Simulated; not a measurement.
## Screened interactions in CsFeF3 (cubic perovskite) (Pm-3m)

Wanted: the parameters of a Hubbard-Kanamori model for CsFeF3 (cubic perovskite) (Pm-3m).

Calculated with an electronic-structure code; non-magnetic LDA, then constrained RPA, plane waves, PAW.

The structure was built from a prototype and need not be the compound's stable phase.

### 1. The starting structure

It takes space group Pm-3m (No. 221, cubic). The conventional cell has a = 4.030 Å, b = 4.030 Å, c = 4.030 Å, α = 90.00°, β = 90.00°, γ = 90.00°. Cs has 12 F at 2.85 Å nearest. Nearest to Fe lie 6 F at 2.02 Å. F has 2 Fe at 2.02 Å and 4 Cs at 2.85 Å nearest. Farther neighbours and most contacts between anions are not listed.

As a file:

```cif
data_structure
_symmetry_space_group_name_H-M 'Pm-3m'
_symmetry_Int_Tables_number 221
_cell_length_a 4.0301
_cell_length_b 4.0301
_cell_length_c 4.0301
_cell_angle_alpha 90.000
_cell_angle_beta 90.000
_cell_angle_gamma 90.000
_cell_volume 65.46
loop_
_atom_site_label
_atom_site_type_symbol
_atom_site_symmetry_multiplicity
_atom_site_Wyckoff_symbol
_atom_site_fract_x
_atom_site_fract_y
_atom_site_fract_z
_atom_site_occupancy
Cs1 Cs 1 a 0.00000 0.00000 0.00000 1
Fe1 Fe 1 b 0.50000 0.50000 0.50000 1
F1 F 3 c 0.00000 0.50000 0.50000 1
```

The structure was relaxed with LDA. The structure type comes from a generator and need not be one that this composition takes. The structure was generated from a model, not taken from a measurement. The runs that relaxed it are not among those shown. The program's search for lower electronic states was switched off, so nothing shows that the state found is the lowest. Spin-orbit coupling is left out unless a step names it. The default PAW set here is soft_2. Its files were made with PBE.

### 2. LDA bands and orbital weights

This step: DFT, LDA, plane waves, PAW.

File input.yaml:

```yaml
crystal:
  lattice:
    - [0.0, -4.03012, 0.0]
    - [0.0, 0.0, 4.03012]
    - [-4.03012, 0.0, 0.0]
  atoms:
    - { symbol: Cs, position: [0.0, 0.0, 0.0] }
    - { symbol: Fe, position: [0.5, 0.5, 0.5] }
    - { symbol: F, position: [0.5, 0.5, 0.0] }
    - { symbol: F, position: [0.5, 0.0, 0.5] }
    - { symbol: F, position: [0.0, 0.5, 0.5] }
kpoints:
  mp_grid: { grid: [6, 6, 6] }
  band_path:
    path:
      - [[0.0, 0.0, 0.0], [0.0, 0.5, 0.0], [0.5, 0.5, 0.0], [0.0, 0.0, 0.0], [0.5, 0.5, 0.5], [0.0, 0.5, 0.0]]
      - [[0.5, 0.5, 0.5], [0.5, 0.5, 0.0]]
    npoints: 10
hamiltonian:
  xc: lda
scf:
  occupations: { method: gaussian, width: 0.08 }
  n_extra_bands: 19
  max_iter: 150
  lower_state_search: "off"
output:
  eigenvalues: true
  forces: true
  stress: true
  fatbands: true
  write_density: true
  write_potential: true
  elf: true
  volumetric_format: npy
```

Started as:

```console
> dft run input.yaml --threads 4 --pin off --max-ram 9216MiB --backend cpu --events-out ev --progress --plain --runs-dir out
```

Numbers of over 12 decimals in the logs are rounded to 6 here.

What it wrote:

```text
scf.n_extra_bands = 19 over 23 filled bands (N_el = 46.0): the run solves 42 bands
Engine: dft, aarch64-unknown-linux-gnu
Pseudopotentials: kind: paw
Pseudopotential: Cs, paw, valence charge 9, recommended cutoff 420 eV (normal), Cs.paw
Pseudopotential: Fe, paw, valence charge 16, recommended cutoff 420 eV (normal), Fe.paw
Pseudopotential: F, paw, valence charge 7, recommended cutoff 420 eV (normal), F.paw
Functional definition: SPW92
  exchange = slater_x
  correlation = pw_c
Crystal: 5 atoms, lattice volume = 65.457 Å³
Basis set: ecut = 420 eV, 1309 PW (Γ)
Bands: 42, of which v1, the nominal top of the filled ones, is band 23 counted from 1 (22 counted from 0)
Symmetry: 48 space group operations
Space group: Pm-3m (ITA 221), of the structure as read, at distance tolerance 4.0e-5 Å
k-points: 20 of 216
Non-local potential: Cs, projectors of the file, l = 0: 3, l = 1: 2, l = 2: 2, l = 3: 2
Non-local potential: Fe, projectors of the file, l = 0: 3, l = 1: 2, l = 2: 3, l = 3: 1
Non-local potential: F, projectors of the file, l = 0: 2, l = 1: 2, l = 2: 1
PAW form: soft (Blöchl's): semilocal exchange-correlation on the pseudo side does not see the compensation charge
PAW frozen core: Cs, regenerated for the run's functional, and the local potential with it (the file was generated under x = pbe(κ = 0.804, μ = 0.219515), c = pbe(β = 0.066725))
PAW frozen core: Fe, regenerated for the run's functional, and the local potential with it (the file was generated under x = pbe(κ = 0.804, μ = 0.219515), c = pbe(β = 0.066725))
PAW frozen core: F, regenerated for the run's functional, and the local potential with it (the file was generated under x = pbe(κ = 0.804, μ = 0.219515), c = pbe(β = 0.066725))
PAW one-centre angular grid: Cs, 194 points (default); XC on 64 Gauss nodes
PAW one-centre angular grid: Fe, 590 points (default); XC on 64 Gauss nodes
PAW one-centre angular grid: F, 110 points (default); XC on 64 Gauss nodes
Initial density: superposition of atomic densities (neutral atoms: chi_scale 0, normalization atom), corrected by the library's trained network
Initial wavefunctions: pseudopotential atomic-orbital guess
Functional: x = slater, c = lda
SCF iter   1: F=—  HF=-12307.485406 eV  |F-HF|=—  |Δ(HF+E_count)|=         —  Δρ=2.73e-2  dr2=2.43e-1  ethr=1.77e-3  ⟨swp⟩=5.7  Hψ=3763  notcnv=0  defer=138
preconditioner: auto → Kerker (q_TF=auto, 2.573 Å⁻¹)  [metal: Δε(μ)=0.024 eV  Ē_g=19.322 eV  σ=0.080 eV  W_gap=0.16  n_scr=18 (ndim 8)  ℏωp=28.3 eV  f_vac=0.004  D(μ)=8.13/eV (n_scr^D=122)]
SCF iter   2: F=—  HF=-12307.425312 eV  |F-HF|=—  |Δ(HF+E_count)|=   6.01e-2  Δρ=1.04e-2  dr2=4.56e-2  ethr=5.28e-4  ⟨swp⟩=2.0  Hψ=1125  notcnv=0  defer=227
SCF iter   3: F=—  HF=-12307.414060 eV  |F-HF|=—  |Δ(HF+E_count)|=   1.13e-2  Δρ=2.11e-3  dr2=2.27e-3  ethr=9.91e-5  ⟨swp⟩=2.0  Hψ=945  notcnv=0  defer=227
SCF iter   4: F=—  HF=-12307.413529 eV  |F-HF|=—  |Δ(HF+E_count)|=   5.31e-4  Δρ=7.12e-4  dr2=3.31e-4  ethr=4.94e-6  ⟨swp⟩=1.9  Hψ=1003  notcnv=0  defer=227
SCF iter   5: F=—  HF=-12307.413462 eV  |F-HF|=—  |Δ(HF+E_count)|=   6.74e-5  Δρ=1.68e-4  dr2=3.15e-5  ethr=7.19e-7  ⟨swp⟩=2.0  Hψ=732  notcnv=0  defer=227
SCF iter   6: F=—  HF=-12307.413449 eV  |F-HF|=—  |Δ(HF+E_count)|=   1.25e-5  Δρ=6.72e-5  dr2=6.78e-6  ethr=6.84e-8  ⟨swp⟩=2.2  Hψ=758  notcnv=0  defer=227
SCF iter   7: F=—  HF=-12307.413447 eV  |F-HF|=—  |Δ(HF+E_count)|=   2.56e-6  Δρ=3.44e-5  dr2=7.22e-7  ethr=1.47e-8  ⟨swp⟩=2.8  Hψ=1014  notcnv=0  defer=227
SCF iter   8: F=-12307.413447 eV  HF=-12307.413447 eV  |F-HF|=1.59e-8  |Δ(HF+E_count)|=   2.32e-7  Δρ=9.59e-6  dr2=3.29e-8  ethr=2.17e-10  ⟨swp⟩=14.2  Hψ=6040  notcnv=0
SCF 1 converged in 8 iterations: F = -12307.413447 eV  dr2 = 3.29e-8
  greatest PAW one-centre occupation: 1.002 electrons in one spin orbital (limit 2), on the Fe atom at site 1 (counted from 0), in its partial waves of l = 1
NSCF: frozen V_eff on 62 k-points
SCF converged after 8 iterations
Free energy (F): -12307.413447 eV
Harris-Foulkes:  -12307.413447 eV  (|F-HF|=1.59e-8)
Internal energy: -12307.386442 eV  (E = F + TS)
E sigma→0 (E₀):  -12307.399944 eV
Entropy (-TS):   -0.027005 eV (-5.401 meV/atom)
Fermi energy:    9.926922 eV
--- Per-component energies (eV) ---
  E_band       = -368.008658
  E_kinetic    = 1109.022032
  E_local      = -5000.805379  (includes V_loc(G=0)·N_el)
  E_nonlocal   = 491.056568
  E_hartree    = 2069.152717
  E_xc         = -523.870319
  E_vxc        = -580.954692  (∫ρ·V_xc dr)
  E_paw        = -6772.530880  (= ΣΔE_a)
  E_vpaw       = -524.632878  (= ΣTr[D̂ρ^β])
  E_aug_tail   = 0.006971  (compensation charges beyond the density's cutoff)
  E_ewald      = -3680.429999
  E_core_change = 1.011847  (= ΣΔE_core)
  E_smearing   = -0.027005  (= −TS)
  E_closure    = -0.000000  (closes the sum)
  Σ components = -12307.413447   (vs F -12307.413447, Δ=0.00e0)
--- Forces (eV/Å), atoms counted from 1 ---
  atom   1  Cs    -0.00000000     0.00000000     0.00000000
  atom   2  Fe    -0.00000000     0.00000000     0.00000000
  atom   3  F     -0.00000000    -0.00000000     0.00000000
  atom   4  F     -0.00000000     0.00000000    -0.00000000
  atom   5  F     -0.00000000     0.00000000    -0.00000000
  max |Σ_I F_I| component: 1.19e-28 eV/Å
--- Stress (GPa, compression-positive) ---
        0.021181       0.000000      -0.000000
        0.000000       0.021181       0.000000
       -0.000000       0.000000       0.021181
  P = ⅓ Tr σ = 0.0212 GPa (0.212 kbar)
--- Band table (eV; the first three rows and the last of 20) ---
  k-point 0: bands = [... 19 lower, 5.9784, 9.0710, 9.0710, 9.0710, 9.6004, 9.6004, 13.5603, 14.6341, ... 15 higher]
  k-point 1: bands = [... 19 lower, 5.8328, 9.0804, 9.2390, 9.2390, 9.6028, 9.9137, 14.0991, 14.9249, ... 15 higher]
  k-point 2: bands = [... 19 lower, 5.5041, 9.0994, 9.5558, 9.5558, 9.6072, 10.4015, 15.2476, 15.5590, ... 15 higher]
  k-point 19: bands = [... 19 lower, 5.8107, 10.0692, 10.0692, 10.0692, 11.6300, 11.6300, 15.2944, 15.2944, ... 15 higher]
```

It took 2.7 s on 4 threads of Arm Neoverse V2, shared host; peak memory 0.4 GiB; 10 s of CPU time.

The column dr2 measures how far the density is from self-consistency, as an energy; F and HF (Harris–Foulkes) agree once it is small.

Numbers from this step:

```yaml
pressure: 0.02118 GPa
```

Electronic bands along the path, in eV, zero at the Fermi level:

```csv
point,band 20,band 21,band 22,band 23,band 24,band 25,band 26,band 27
Γ,-3.95,-0.86,-0.86,-0.86,-0.33,-0.33,3.63,4.71
halfway,-4.25,-0.84,-0.53,-0.53,-0.32,0.25,4.71,5.30
X,-4.64,-0.82,-0.32,-0.22,-0.22,0.67,5.99,6.29
halfway,-4.31,-0.51,-0.22,-0.06,-0.03,1.15,6.47,6.55
M,-4.18,-0.22,-0.22,0.05,0.12,1.70,5.95,7.25
halfway,-4.05,-0.53,-0.51,-0.31,-0.07,0.68,5.50,6.02
Γ,-3.95,-0.86,-0.86,-0.86,-0.33,-0.33,3.63,4.71
halfway,-4.19,-0.29,-0.29,-0.29,0.67,0.67,5.86,6.94
R,-4.12,0.14,0.14,0.14,1.70,1.70,5.37,5.37
halfway,-4.38,-0.28,-0.05,-0.05,0.65,1.26,6.38,6.83
X,-4.64,-0.82,-0.32,-0.22,-0.22,0.67,5.99,6.29
jump to R,-4.12,0.14,0.14,0.14,1.70,1.70,5.37,5.37
halfway,-4.23,-0.05,-0.05,0.13,0.90,1.70,5.68,6.62
M,-4.18,-0.22,-0.22,0.05,0.12,1.70,5.95,7.25
```

Of the projections kept (Fe 3d, F 2p), the largest for each band there; the rest of the weight can lie on other orbitals:

```csv
point,band 20,band 21,band 22,band 23,band 24,band 25,band 26,band 27
Γ,F 2p 0.68,Fe 3d 0.99,Fe 3d 0.99,Fe 3d 0.99,Fe 3d 0.96,Fe 3d 0.96,-,-
X,F 2p 0.61,Fe 3d 0.99,Fe 3d 0.96,Fe 3d 0.91,Fe 3d 0.91,Fe 3d 0.80,F 2p 0.02,F 2p 0.06
M,F 2p 0.72,Fe 3d 0.91,Fe 3d 0.91,Fe 3d 0.89,Fe 3d 0.89,Fe 3d 0.72,F 2p 0.12,F 2p 0.02
Γ,F 2p 0.68,Fe 3d 0.99,Fe 3d 0.99,Fe 3d 0.99,Fe 3d 0.96,Fe 3d 0.96,-,-
R,F 2p 0.48,Fe 3d 0.87,Fe 3d 0.87,Fe 3d 0.87,Fe 3d 0.72,Fe 3d 0.72,-,-
X,F 2p 0.61,Fe 3d 0.99,Fe 3d 0.96,Fe 3d 0.91,Fe 3d 0.91,Fe 3d 0.80,F 2p 0.02,F 2p 0.06
```

Valence density in the ac plane at fractional y = 0.500, with atoms of Fe and F within 0.2 Å of it. It is the smooth field of the valence electrons, not physical close to the nuclei.

Values in e/Å³, 14 rows by 14 columns, each cell a mean:
```
 0  0  0  0  1  2  7  9  5  2  0  0  0  0
 0  0  0  0  0  1  3  3  2  1  0  0  0  0
 0  0  0  0  0  0  1  1  1  0  0  0  0  0
 0  0  0  0  0  0  0  1  0  0  0  0  0  0
 2  1  0  0  0  1  3  4  2  1  0  0  1  2
 7  4  1  0  1  3 11 14  8  2  0  1  2  5
12  7  2  1  1  5 22 30 14  4  1  1  3  9
10  6  1  1  1  4 17 22 11  3  0  1  3  7
 3  2  1  0  0  2  4  5  3  1  0  0  1  2
 1  1  0  0  0  0  1  1  1  0  0  0  0  1
 0  0  0  0  0  0  1  1  0  0  0  0  0  0
 0  0  0  0  0  1  1  2  1  0  0  0  0  0
 0  0  0  0  1  2  6  7  4  1  0  0  0  0
 0  0  0  0  1  3 10 12  7  2  0  0  0  0
```
Columns run along a (4.0 Å), rows up along c (4.0 Å). Atoms in or near the plane, at fractional coordinates: Fe at (0.50, 0.50), F at (0.50, 0.00), F at (0.00, 0.50).

ELF in the ac plane at fractional y = 0.500, with atoms of Fe and F within 0.2 Å of it. It is the smooth field of the valence electrons, not physical close to the nuclei.

Values, 14 rows by 14 columns, each cell a mean:
```
0.02 0.02 0.04 0.19 0.64 0.80 0.72 0.64 0.77 0.78 0.47 0.13 0.02 0.02
0.02 0.02 0.03 0.10 0.44 0.69 0.78 0.77 0.77 0.65 0.28 0.07 0.02 0.02
0.15 0.11 0.05 0.04 0.13 0.27 0.42 0.46 0.37 0.23 0.08 0.04 0.07 0.13
0.53 0.43 0.18 0.07 0.08 0.10 0.09 0.09 0.10 0.10 0.07 0.08 0.28 0.47
0.81 0.77 0.50 0.17 0.12 0.26 0.31 0.29 0.32 0.23 0.10 0.23 0.65 0.78
0.75 0.78 0.67 0.25 0.13 0.40 0.63 0.66 0.57 0.32 0.10 0.37 0.77 0.77
0.52 0.69 0.73 0.31 0.10 0.39 0.78 0.85 0.66 0.29 0.09 0.46 0.77 0.64
0.65 0.74 0.71 0.28 0.12 0.41 0.73 0.78 0.63 0.31 0.09 0.42 0.78 0.72
0.81 0.78 0.55 0.19 0.13 0.31 0.41 0.39 0.40 0.26 0.10 0.27 0.69 0.80
0.70 0.61 0.30 0.11 0.09 0.13 0.12 0.10 0.13 0.12 0.08 0.13 0.44 0.64
0.23 0.17 0.06 0.04 0.11 0.19 0.28 0.31 0.25 0.17 0.07 0.04 0.10 0.19
0.04 0.03 0.03 0.06 0.30 0.55 0.71 0.73 0.67 0.50 0.18 0.05 0.03 0.04
0.01 0.01 0.03 0.17 0.61 0.78 0.74 0.69 0.78 0.77 0.43 0.11 0.02 0.02
0.01 0.01 0.04 0.23 0.70 0.81 0.65 0.52 0.75 0.81 0.53 0.15 0.02 0.02
```
Columns run along a (4.0 Å), rows up along c (4.0 Å). Atoms in or near the plane, at fractional coordinates: Fe at (0.50, 0.50), F at (0.50, 0.00), F at (0.00, 0.50).

(Continued in part 2 of 2.)

[Paths, hosts, dates, memory and timing lines, banners, echoed tables and standing remarks are left out of the program output.]

[Logs are printed without paths, hosts, clocks, repeated set-up lines and the standing remarks that a program may print on its own settings, such as how far it seeks lower states.]

[Runs of the session that timed out or met a known fault of the program may be left out.]

[Hosts, paths, dates, database ids (printed as entryN), source tags and the programs' standing remarks are cut or masked in the printed files.]
